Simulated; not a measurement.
# Na on Hf(0001): change of the work function

How does Na on the fcc site change the work function of Hf(0001) as the layer fills?

Calculated with an electronic-structure code; plane-wave DFT, PBEsol, built-in PAW.

## Step 1: Starting point

The cell holds 4 atoms: 4 Hf. Its edges and angles: a = 3.200 Å, b = 3.200 Å, c = 25.594 Å, α = 90.0°, β = 90.0°, γ = 60.0°. Vacuum lies along c.

## Step 2: The clean slab

The bare slab comes first, as the zero from which every change is counted. The two lowest layers are held at bulk places and the upper ones relax. The dipole correction removes the false field that a one-sided slab makes across the periodic vacuum, so each face gets a flat vacuum level of its own.

input.yaml

```yaml
crystal:
  lattice:
    - [3.2, 0.0, 0.0]
    - [1.6, 2.7712812921, 0.0]
    - [0.0, 0.0, 25.5936]
  atoms:
    - { symbol: Hf, position: [0.6666666667, 0.6666666667, 0.3516504126] }
    - { symbol: Hf, position: [0.0, 0.0, 0.4505501375] }
    - { symbol: Hf, position: [0.6666666667, 0.6666666667, 0.5494498625] }
    - { symbol: Hf, position: [0.0, 0.0, 0.6483495874] }
kpoints:
  mp_grid: { grid: [11, 11, 1] }
hamiltonian:
  xc: pbesol
scf:
  occupations: { method: fermi_dirac, width: 0.1 }
  convergence: { dr2_threshold: 1.0e-08 }
efield:
  axis: 3
  dipole_correction: true
  ramp_position: 0.97
  ramp_width: 0.06
relax:
  f_tol: 0.02
  max_steps: 60
  constraints: [{ sites: [0, 1] }]
output:
  write_potential: true
  write_density: true
  volumetric_format: npy
```

Launch:

```
$ dft run input.yaml --threads 4 --pin off --max-ram 12288MiB --backend cpu --events-out ev --progress --plain --runs-dir out
```

Numbers of over 12 decimals in the logs are rounded to 6 here.

What it wrote:

```text
Engine: dft, aarch64-unknown-linux-gnu
Pseudopotentials: kind: paw
Pseudopotential: Hf, paw, valence charge 26, recommended cutoff 420 eV (normal), Hf.paw
Functional definition: PBEsol
  exchange = pbesol_x
  correlation = pbesol_c
Crystal: 4 atoms, lattice volume = 226.967 Å³
Basis set: ecut = 420 eV, 4501 PW (Γ), exchange–correlation on 48×48×360 points (8 copies of the dense FFT grid, shifted against one another)
Bands: 63, of which v1, the nominal top of the filled ones, is band 52 counted from 1 (51 counted from 0)
Symmetry: 6 space group operations
k-points: 16 of 121 (time reversal used)
Non-local potential: Hf, projectors of the file, l = 0: 3, l = 1: 2, l = 2: 2, l = 3: 3
PAW form: soft (Blöchl's): semilocal exchange-correlation on the pseudo side does not see the compensation charge
PAW frozen core: Hf, regenerated for the run's functional, and the local potential with it (the file was generated under x = pbe(κ = 0.804, μ = 0.219515), c = pbe(β = 0.066725))
PAW one-centre angular grid: Hf, 590 points (default); XC on 64 Gauss nodes
Initial density: superposition of atomic densities (neutral atoms: chi_scale 0, normalization atom), corrected by the library's trained network
Initial wavefunctions: pseudopotential atomic-orbital guess
Functional: x = pbesol(κ = 0.804, μ = 0.123457), c = pbesol(β = 0.046)
SCF iter   1: F=—  HF=-62389.974376 eV  |F-HF|=—  |Δ(HF+E_count)|=         —  Δρ=7.48e-3  dr2=3.00e0  ethr=1.77e-3  p=0.000 e·Å  D=2.71e-14 V/Å  ΔV_dip=-0.00 eV  dr2_dipole=1.76e-8  V_vac-E_F(+/−)=4.62/4.62 eV  ⟨swp⟩=5.5  Hψ=3316  notcnv=0
efield: sawtooth ramp at fractional position 0.9700 (set: `efield.ramp_position`, or a place that a band, a saddle search or an elastic batch's reference lends), width 0.0600; the density the first Hamiltonian is built on has a dipole p = 0.000 e·Å; the dipole correction subtracts the counter field D = 2.71e-14 V/Å, which shifts the + side's vacuum level by -0.00 eV against the − side's; the planar-averaged density in the ramp window peaks in size at 2.6e-5 e/Å³
preconditioner: auto → LDOS  [metal: Δε(μ)=0.007 eV  Ē_g=17.039 eV  σ=0.100 eV  W_gap=0.02  n_scr=60 (ndim 8)  ℏωp=24.1 eV  f_vac=0.553  D(μ)=6.13/eV (n_scr^D=18)  β→1.0]
SCF iter   2: F=—  HF=-62389.899409 eV  |F-HF|=—  |Δ(HF+E_count)|=   7.50e-2  Δρ=2.58e-3  dr2=1.12e-1  ethr=1.77e-3  p=0.000 e·Å  D=1.61e-5 V/Å  ΔV_dip=-0.00 eV  dr2_dipole=3.58e-9  V_vac-E_F(+/−)=4.41/4.41 eV  ⟨swp⟩=2.0  Hψ=1285  notcnv=0  defer=4
SCF iter   3: F=—  HF=-62389.893549 eV  |F-HF|=—  |Δ(HF+E_count)|=   5.86e-3  Δρ=1.43e-3  dr2=1.69e-2  ethr=1.08e-4  p=0.000 e·Å  D=3.67e-6 V/Å  ΔV_dip=-0.00 eV  dr2_dipole=1.52e-7  V_vac-E_F(+/−)=4.46/4.46 eV  ⟨swp⟩=2.0  Hψ=1943  notcnv=0  defer=4
SCF iter   4: F=—  HF=-62389.891351 eV  |F-HF|=—  |Δ(HF+E_count)|=   2.20e-3  Δρ=3.35e-4  dr2=1.14e-3  ethr=1.62e-5  p=0.000 e·Å  D=3.18e-6 V/Å  ΔV_dip=-0.00 eV  dr2_dipole=4.80e-10  V_vac-E_F(+/−)=4.44/4.44 eV  ⟨swp⟩=2.0  Hψ=1806  notcnv=0  defer=4
SCF iter   5: F=—  HF=-62389.891379 eV  |F-HF|=—  |Δ(HF+E_count)|=   2.83e-5  Δρ=1.48e-4  dr2=8.72e-5  ethr=1.10e-6  p=0.000 e·Å  D=2.26e-6 V/Å  ΔV_dip=-0.00 eV  dr2_dipole=3.41e-9  V_vac-E_F(+/−)=4.44/4.44 eV  ⟨swp⟩=2.0  Hψ=1571  notcnv=0  defer=4
SCF iter   6: F=—  HF=-62389.891408 eV  |F-HF|=—  |Δ(HF+E_count)|=   2.89e-5  Δρ=5.95e-5  dr2=1.18e-5  ethr=8.39e-8  p=0.000 e·Å  D=1.58e-6 V/Å  ΔV_dip=-0.00 eV  dr2_dipole=4.39e-10  V_vac-E_F(+/−)=4.44/4.44 eV  ⟨swp⟩=2.2  Hψ=1663  notcnv=0  defer=4
SCF iter   7: F=—  HF=-62389.891427 eV  |F-HF|=—  |Δ(HF+E_count)|=   1.88e-5  Δρ=2.01e-5  dr2=9.86e-7  ethr=1.14e-8  p=0.000 e·Å  D=8.52e-7 V/Å  ΔV_dip=-0.00 eV  dr2_dipole=8.99e-11  V_vac-E_F(+/−)=4.43/4.43 eV  ⟨swp⟩=2.6  Hψ=1839  notcnv=0  defer=4
SCF iter   8: F=—  HF=-62389.891294 eV  |F-HF|=—  |Δ(HF+E_count)|=   1.33e-4  Δρ=7.94e-6  dr2=3.69e-7  ethr=9.48e-10  p=0.000 e·Å  D=4.88e-7 V/Å  ΔV_dip=-0.00 eV  dr2_dipole=6.12e-11  V_vac-E_F(+/−)=4.43/4.43 eV  ⟨swp⟩=2.3  Hψ=1910  notcnv=0  defer=4
SCF iter   9: F=—  HF=-62389.891294 eV  |F-HF|=—  |Δ(HF+E_count)|=   3.31e-7  Δρ=2.86e-6  dr2=1.85e-8  ethr=3.55e-10  p=0.000 e·Å  D=3.11e-7 V/Å  ΔV_dip=-0.00 eV  dr2_dipole=5.53e-12  V_vac-E_F(+/−)=4.43/4.43 eV  ⟨swp⟩=2.0  Hψ=1595  notcnv=0  defer=4
SCF iter  10: F=-62389.891294 eV  HF=-62389.891294 eV  |F-HF|=2.38e-8  |Δ(HF+E_count)|=   8.04e-8  Δρ=1.25e-6  dr2=3.98e-9  ethr=9.62e-12  p=0.000 e·Å  D=1.93e-7 V/Å  ΔV_dip=-0.00 eV  dr2_dipole=9.66e-16  V_vac-E_F(+/−)=4.43/4.43 eV  ⟨swp⟩=9.9  Hψ=8037  notcnv=0
SCF 1 converged in 10 iterations: F = -62389.891294 eV  dr2 = 3.98e-9
  greatest PAW one-centre occupation: 0.998 electrons in one spin orbital (limit 2), on the Hf atom at site 0 (counted from 0), in its partial waves of l = 3
relax step   1: F+E_penalty+E_count = -62389.89129406 eV  Δ(F+E_penalty+E_count) = +0.000e0 eV  max|allowed force component| = 8.354e-1 eV/Å  Δτ_max = 0.0000 Å  (10 SCF iters, accepted)
Initial density: handed on by an earlier stage of this run
Initial wavefunctions: those handed on with the density
iter 1 solved again at ethr=1.52e-3 eV; its pass at ethr=3.10e-3 eV (dr2=1.58e0 eV) is discarded
SCF iter   1: F=—  HF=-62390.088606 eV  |F-HF|=—  |Δ(HF+E_count)|=         —  Δρ=8.47e-3  dr2=1.70e0  ethr=1.52e-3  p=0.000 e·Å  D=1.91e-7 V/Å  ΔV_dip=-0.00 eV  dr2_dipole=1.77e-1  V_vac-E_F(+/−)=4.46/4.46 eV  ⟨swp⟩=1.0  Hψ=3349  notcnv=0  defer=5
efield: sawtooth ramp at fractional position 0.9700 (set: `efield.ramp_position`, or a place that a band, a saddle search or an elastic batch's reference lends), width 0.0600; the density the first Hamiltonian is built on has a dipole p = 0.000 e·Å; the dipole correction subtracts the counter field D = 1.91e-7 V/Å, which shifts the + side's vacuum level by -0.00 eV against the − side's; the planar-averaged density in the ramp window peaks in size at 1.3e-7 e/Å³
preconditioner: auto → LDOS  [metal: Δε(μ)=0.059 eV  Ē_g=17.070 eV  σ=0.100 eV  W_gap=0.15  n_scr=60 (ndim 8)  ℏωp=24.1 eV  f_vac=0.561  D(μ)=4.99/eV (n_scr^D=16)  β→1.0]
SCF iter   2: F=—  HF=-62389.999216 eV  |F-HF|=—  |Δ(HF+E_count)|=   8.94e-2  Δρ=5.90e-3  dr2=3.64e-1  ethr=1.52e-3  p=0.015 e·Å  D=1.19e-2 V/Å  ΔV_dip=-0.31 eV  dr2_dipole=2.10e-5  V_vac-E_F(+/−)=4.13/4.44 eV  ⟨swp⟩=3.1  Hψ=1664  notcnv=0  defer=5
SCF iter   3: F=—  HF=-62389.958338 eV  |F-HF|=—  |Δ(HF+E_count)|=   4.09e-2  Δρ=2.39e-3  dr2=3.66e-2  ethr=3.50e-4  p=0.007 e·Å  D=5.90e-3 V/Å  ΔV_dip=-0.15 eV  dr2_dipole=8.64e-4  V_vac-E_F(+/−)=4.30/4.45 eV  ⟨swp⟩=2.9  Hψ=2067  notcnv=0  defer=8
[...]
SCF iter   6: F=—  HF=-62389.985412 eV  |F-HF|=—  |Δ(HF+E_count)|=   1.17e-5  Δρ=3.02e-5  dr2=4.28e-6  ethr=1.01e-7  p=0.003 e·Å  D=2.58e-3 V/Å  ΔV_dip=-0.07 eV  dr2_dipole=9.17e-7  V_vac-E_F(+/−)=4.39/4.45 eV  ⟨swp⟩=2.1  Hψ=1583  notcnv=0  defer=7
SCF iter   7: F=—  HF=-62389.985288 eV  |F-HF|=—  |Δ(HF+E_count)|=   1.24e-4  Δρ=1.16e-5  dr2=6.72e-7  ethr=4.12e-9  p=0.003 e·Å  D=2.43e-3 V/Å  ΔV_dip=-0.06 eV  dr2_dipole=5.59e-9  V_vac-E_F(+/−)=4.39/4.45 eV  ⟨swp⟩=2.3  Hψ=1744  notcnv=0  defer=7
SCF iter   8: F=—  HF=-62389.985288 eV  |F-HF|=—  |Δ(HF+E_count)|=   4.90e-7  Δρ=4.38e-6  dr2=2.57e-7  ethr=6.46e-10  p=0.003 e·Å  D=2.34e-3 V/Å  ΔV_dip=-0.06 eV  dr2_dipole=4.78e-8  V_vac-E_F(+/−)=4.39/4.45 eV  ⟨swp⟩=2.2  Hψ=1619  notcnv=0  defer=7
SCF iter   9: F=—  HF=-62389.985288 eV  |F-HF|=—  |Δ(HF+E_count)|=   4.94e-8  Δρ=1.63e-6  dr2=2.05e-8  ethr=2.47e-10  p=0.003 e·Å  D=2.30e-3 V/Å  ΔV_dip=-0.06 eV  dr2_dipole=2.76e-10  V_vac-E_F(+/−)=4.39/4.45 eV  ⟨swp⟩=2.6  Hψ=1611  notcnv=0  defer=7
SCF iter  10: F=-62389.985288 eV  HF=-62389.985288 eV  |F-HF|=1.68e-9  |Δ(HF+E_count)|=   1.28e-8  Δρ=8.68e-7  dr2=3.76e-9  ethr=9.62e-12  p=0.003 e·Å  D=2.28e-3 V/Å  ΔV_dip=-0.06 eV  dr2_dipole=5.57e-12  V_vac-E_F(+/−)=4.39/4.45 eV  ⟨swp⟩=10.7  Hψ=8216  notcnv=0
SCF 3 converged in 10 iterations: F = -62389.985288 eV  dr2 = 3.76e-9
relax step   3: F+E_penalty+E_count = -62389.98528848 eV  Δ(F+E_penalty+E_count) = -3.274e-2 eV  max|allowed force component| = 1.518e-1 eV/Å  Δτ_max = 0.0745 Å  (10 SCF iters, accepted)
SCF iter   1: F=—  HF=-62389.988183 eV  |F-HF|=—  |Δ(HF+E_count)|=         —  Δρ=8.59e-4  dr2=3.04e-2  ethr=2.91e-4  p=0.003 e·Å  D=2.28e-3 V/Å  ΔV_dip=-0.06 eV  dr2_dipole=6.63e-3  V_vac-E_F(+/−)=4.39/4.45 eV  ⟨swp⟩=2.0  Hψ=1439  notcnv=0  defer=7
efield: sawtooth ramp at fractional position 0.9700 (set: `efield.ramp_position`, or a place that a band, a saddle search or an elastic batch's reference lends), width 0.0600; the density the first Hamiltonian is built on has a dipole p = 0.003 e·Å; the dipole correction subtracts the counter field D = 2.28e-3 V/Å, which shifts the + side's vacuum level by -0.06 eV against the − side's; the planar-averaged density in the ramp window peaks in size at 1.3e-7 e/Å³
preconditioner: auto → LDOS  [metal: Δε(μ)=0.039 eV  Ē_g=17.013 eV  σ=0.100 eV  W_gap=0.10  n_scr=60 (ndim 8)  ℏωp=24.1 eV  f_vac=0.557  D(μ)=5.48/eV (n_scr^D=16)  β→1.0]
SCF iter   2: F=—  HF=-62389.987129 eV  |F-HF|=—  |Δ(HF+E_count)|=   1.05e-3  Δρ=5.04e-4  dr2=1.90e-3  ethr=2.92e-5  p=0.004 e·Å  D=2.79e-3 V/Å  ΔV_dip=-0.07 eV  dr2_dipole=1.31e-5  V_vac-E_F(+/−)=4.38/4.45 eV  ⟨swp⟩=2.0  Hψ=1229  notcnv=0  defer=7
SCF iter   3: F=—  HF=-62389.986982 eV  |F-HF|=—  |Δ(HF+E_count)|=   1.47e-4  Δρ=2.76e-4  dr2=4.66e-4  ethr=1.83e-6  p=0.003 e·Å  D=2.63e-3 V/Å  ΔV_dip=-0.07 eV  dr2_dipole=9.03e-7  V_vac-E_F(+/−)=4.39/4.45 eV  ⟨swp⟩=2.0  Hψ=1771  notcnv=0  defer=7
SCF iter   4: F=—  HF=-62389.986893 eV  |F-HF|=—  |Δ(HF+E_count)|=   8.85e-5  Δρ=4.97e-5  dr2=1.58e-5  ethr=4.48e-7  p=0.003 e·Å  D=2.75e-3 V/Å  ΔV_dip=-0.07 eV  dr2_dipole=7.87e-9  V_vac-E_F(+/−)=4.38/4.45 eV  ⟨swp⟩=2.0  Hψ=1744  notcnv=0  defer=7
SCF iter   5: F=—  HF=-62389.986903 eV  |F-HF|=—  |Δ(HF+E_count)|=   1.02e-5  Δρ=2.10e-5  dr2=4.05e-6  ethr=1.52e-8  p=0.004 e·Å  D=2.83e-3 V/Å  ΔV_dip=-0.07 eV  dr2_dipole=1.16e-6  V_vac-E_F(+/−)=4.38/4.45 eV  ⟨swp⟩=2.0  Hψ=1610  notcnv=0  defer=7
SCF iter   6: F=—  HF=-62389.986775 eV  |F-HF|=—  |Δ(HF+E_count)|=   1.28e-4  Δρ=5.84e-6  dr2=1.54e-7  ethr=3.89e-9  p=0.004 e·Å  D=2.86e-3 V/Å  ΔV_dip=-0.07 eV  dr2_dipole=7.40e-8  V_vac-E_F(+/−)=4.38/4.45 eV  ⟨swp⟩=2.1  Hψ=1471  notcnv=0  defer=7
SCF iter   7: F=—  HF=-62389.986775 eV  |F-HF|=—  |Δ(HF+E_count)|=   2.09e-7  Δρ=2.04e-6  dr2=1.36e-8  ethr=1.48e-10  p=0.004 e·Å  D=2.89e-3 V/Å  ΔV_dip=-0.07 eV  dr2_dipole=4.25e-9  V_vac-E_F(+/−)=4.38/4.45 eV  ⟨swp⟩=2.2  Hψ=1687  notcnv=0  defer=7
SCF iter   8: F=-62389.986775 eV  HF=-62389.986775 eV  |F-HF|=2.38e-9  |Δ(HF+E_count)|=   2.26e-8  Δρ=6.67e-7  dr2=6.91e-9  ethr=9.62e-12  p=0.004 e·Å  D=2.90e-3 V/Å  ΔV_dip=-0.07 eV  dr2_dipole=1.74e-9  V_vac-E_F(+/−)=4.38/4.45 eV  ⟨swp⟩=10.2  Hψ=8120  notcnv=0
SCF 4 converged in 8 iterations: F = -62389.986775 eV  dr2 = 6.91e-9
relax step   4: F+E_penalty+E_count = -62389.98677525 eV  Δ(F+E_penalty+E_count) = -1.487e-3 eV  max|allowed force component| = 1.734e-2 eV/Å  Δτ_max = 0.0171 Å  (8 SCF iters, accepted)
NSCF: frozen V_eff on 16 k-points
the band table was solved once a step of the walk had ended and its energy, with any forces and stress, was formed, with the checks that follow a solve (4626 applications of the Hamiltonian). They found nothing against the state; the energy, forces and stress were not computed again (output.eigenvalues in the input reference)
WARN: The output density's exchange-correlation potential varies sharply where the density is thin. Do not read a vacuum level from v_tot or v_xc, or from such a field of the output density. On a cell that repeats whose density bears no net charge and no dipole along the vacuum's axis use v_es (v_loc + v_h of the components); under efield.dipole_correction with no amplitude use v_es + v_field, which holds any externa [...]
SCF converged after 8 iterations
Free energy (F): -62389.986775 eV
Harris-Foulkes:  -62389.986775 eV  (|F-HF|=2.38e-9)
Internal energy: -62389.805389 eV  (E = F + TS)
E sigma→0 (E₀):  -62389.896082 eV
Entropy (-TS):   -0.181386 eV (-45.346 meV/atom)
Fermi energy:    5.209116 eV
Dipole field:    D = 0.002847 V/Å  (p = 0.003571 e·Å, saw-weighted, corrected)
Work function:   Φ+ = 4.3799 eV   Φ− = 4.4528 eV
Levels:          The Fermi level and band energies are counted from a zero that moves with the ramp; work functions are not
--- Per-component energies (eV) ---
  E_band       = -1381.872035
  E_kinetic    = 1695.040709
  E_local      = -201465.090014  (includes V_loc(G=0)·N_el)
  E_nonlocal   = -4955.113991
  E_hartree    = 99363.510301
  E_xc         = -1188.174700
  E_vxc        = -1060.010989  (∫ρ·V_xc dr)
  E_paw        = -27228.835390  (= ΣΔE_a)
  E_vpaw       = 5676.277630  (= ΣTr[D̂ρ^β])
  E_aug_tail   = -0.000005  (compensation charges beyond the density's cutoff)
  E_efield     = 0.000005  (sawtooth field / dipole correction)
  E_vefield    = 0.008284  (∫n·V_field dr)
  E_ewald      = 71383.853329
  E_core_change = 5.004366  (= ΣΔE_core)
  E_smearing   = -0.181386  (= −TS)
  E_closure    = 0.000000  (closes the sum)
  Σ components = -62389.986775   (vs F -62389.986775, Δ=0.00e0)
--- Forces (eV/Å), atoms counted from 1 ---
  atom   1  Hf    -0.00000000     0.00000000     0.90013291
  atom   2  Hf     0.00000000    -0.00000000    -0.88841180
  atom   3  Hf    -0.00000000     0.00000000    -0.01733825
  atom   4  Hf     0.00000000    -0.00000000     0.00566229
  max |Σ_I F_I| component: 4.52e-5 eV/Å
--- Band table (eV; the first three rows and the last of 16) ---
  k-point 0: bands = [... 48 lower, 4.9863, 5.2374, 5.7401, 5.9959, 6.2063, 6.2063, 6.3168, 6.3168, ... 7 higher]
  k-point 1: bands = [... 48 lower, 4.8782, 5.1667, 5.5192, 5.7660, 6.0282, 6.1069, 6.3889, 6.4347, ... 7 higher]
  k-point 2: bands = [... 48 lower, 4.5029, 4.7976, 4.9872, 5.3689, 5.5244, 5.8859, 6.2654, 6.5652, ... 7 higher]
  k-point 15: bands = [... 48 lower, 3.7945, 4.1738, 4.2933, 5.0136, 5.1961, 5.4670, 5.4815, 5.6903, ... 7 higher]
--- Relaxed structure (4 steps of the walk, 4 accepted, 0 SCFs on fresh bases) ---
  F+E_penalty+E_count = -62389.98677525 eV   max|allowed force component| = 1.734e-2 eV/Å
  atoms:
    - { symbol: Hf, position: [0.666667, 0.666667, 0.3516504126] }
    - { symbol: Hf, position: [0.0, 0.0, 0.4505501375] }
    - { symbol: Hf, position: [0.666667, 0.666667, 0.551250] }
    - { symbol: Hf, position: [0, 0, 0.642183] }
```

Elapsed: 20 s, on 4 threads of Arm Neoverse V2, shared host; peak memory 0.69 GiB; 76 s of CPU time.

Relaxation path:

| step | energy less that of the first step (eV) | largest force component (eV/Å) |
| --- | --- | --- |
| 1 | 0.0000 | 0.8354 |
| 2 | -0.0613 | 0.8080 |
| 3 | -0.0940 | 0.1518 |
| 4 | -0.0955 | 0.0173 |

Forces are held to the 6 operations that the run works with; a distortion that breaks them can't arise in this run.

The atoms that moved most (Å):

| atom | dx | dy | dz | length |
| --- | --- | --- | --- | --- |
| Hf4 | 0.000 | 0.000 | -0.158 | 0.158 |
| Hf3 | 0.000 | 0.000 | 0.046 | 0.046 |

This step gave:

```
energy at zero smearing        : -62389.8961 eV
work function, upper face      : 4.380 eV
work function, lower face      : 4.453 eV
dipole along the normal        : 0.003571 e·Å
step between the vacuum levels : -0.07287 eV
```

Running mean over 2.5312 Å of the planar mean; the ramp of the sawtooth is left out. Electron's electrostatic potential energy less the Fermi level against z:

z (Å), electron's electrostatic potential energy less the Fermi level (eV) and a bar from the least value:
```
      3.0       4.45 ##############################
      3.5       4.45 ##############################
      4.0       4.45 ##############################
      4.5       4.45 ##############################
      5.0       4.43 ##############################
      5.5       4.37 ##############################
      6.0       4.21 #############################
      6.5       3.73 ############################
      7.0       2.40 #########################
      7.5      -0.47 ##################
      8.0      -3.95 ##########
      8.5      -6.50 ####
      9.0      -7.30 ##
      9.5      -7.29 ###
     10.0      -7.18 ###
     10.5      -7.12 ###
     11.0      -7.13 ###
     11.5      -7.15 ###
     12.0      -7.09 ###
     12.5      -6.97 ###
     13.0      -6.93 ###
     13.5      -7.01 ###
     14.0      -7.20 ###
     14.5      -7.67 ##
     15.0      -8.28 
     15.5      -8.37 
     16.0      -7.92 #
     16.5      -7.38 ##
     17.0      -6.27 #####
     17.5      -3.53 ###########
     18.0      -0.08 ###################
     18.5       2.60 ##########################
     19.0       3.75 ############################
     19.5       4.17 #############################
     20.0       4.31 ##############################
     20.5       4.36 ##############################
     21.0       4.37 ##############################
     21.5       4.38 ##############################
     22.0       4.38 ##############################
     22.5       4.38 ##############################
```

The relaxation took 4 steps and lowered the energy by 0.095 eV; the largest force on the free atoms ends at 0.017 eV/Å.

The work function of the upper face is 4.38 eV.

(Continued in part 2 of 6.)

[Logs are printed without paths, hosts, clocks, repeated set-up lines and the standing remarks that a program may print on its own settings, such as how far it seeks lower states.]

[Hosts, paths, dates, database ids (printed as entryN), source tags and the programs' standing remarks are cut or masked in the printed files.]

[Maps of the electrostatic potential energy from the program leave out the sawtooth potential of an applied field or a dipole correction, so their vacuum need not be flat; planar profiles and work functions include it.]
